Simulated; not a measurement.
Some values are withheld and marked by numbers in brackets.

**Lattice dynamics of (KF)2(AgCl)2 [001] superlattice, started as rocksalt type**

It takes space group P4/nmm (No. 129, tetragonal). The conventional cell has a = 3.834 Å, b = 3.834 Å, c = 11.710 Å, α = 90.00°, β = 90.00°, γ = 90.00°. Nearest to Ag lie 5 Cl at 2.72 to 3.07 Å and 1 F at 2.84 Å. Cl has 5 Ag at 2.72 to 3.07 Å and 1 K at 3.10 Å nearest. Nearest to F lie 5 K at 2.71 Å. Nearest to K lie 5 F at 2.71 Å and 1 Cl at 3.10 Å. Farther neighbours and most contacts between anions are not listed.

- method: DFT PBE, scalar-relativistic, plane waves, PAW
- program: unnamed code
- settings of one run: cutoff 420 eV, 8×8×2 k-mesh, fixed occupations
- cost: 4 runs, 4.2 min in all on 8 threads of Intel Xeon Platinum 8275CL at 3.00GHz (Skylake/Cascade Lake), shared host (the runs of this entry)
- notes: The structure was built from a prototype and need not be the compound’s stable phase. The starting cell was built on a prototype and not taken from a measurement, so the phase need not exist. These are harmonic frequencies at zero temperature: anharmonic shifts, linewidths and thermal expansion are left out.
- space group after relaxation (within 0.01 Å): P4/nmm
- volume per atom: 21.5 Å³
- gap on the k-mesh: 1.21 eV
- highest optical mode at the zone centre (no LO-TO term): [1]
- top of the zone-centre spectrum with the field: 265 cm⁻¹
- lowest optical zone-centre mode: -40.7 cm⁻¹
- mean high-frequency dielectric constant: 3.32
- largest Born charge (third of the trace): 1.30 e
- imaginary modes at Γ (the only wavevector solved): yes

Q: Give the missing entries.

[1] highest optical mode at the zone centre (no LO-TO term) ((KF)2(AgCl)2 [001] superlattice, started as rocksalt type): 208 cm⁻¹. Without the field, the optical modes at Γ span -41 to 208 cm⁻¹ (negative means imaginary).

[Hosts, paths, dates, database ids (printed as entryN), source tags and the programs' standing remarks are cut or masked in the printed files.]
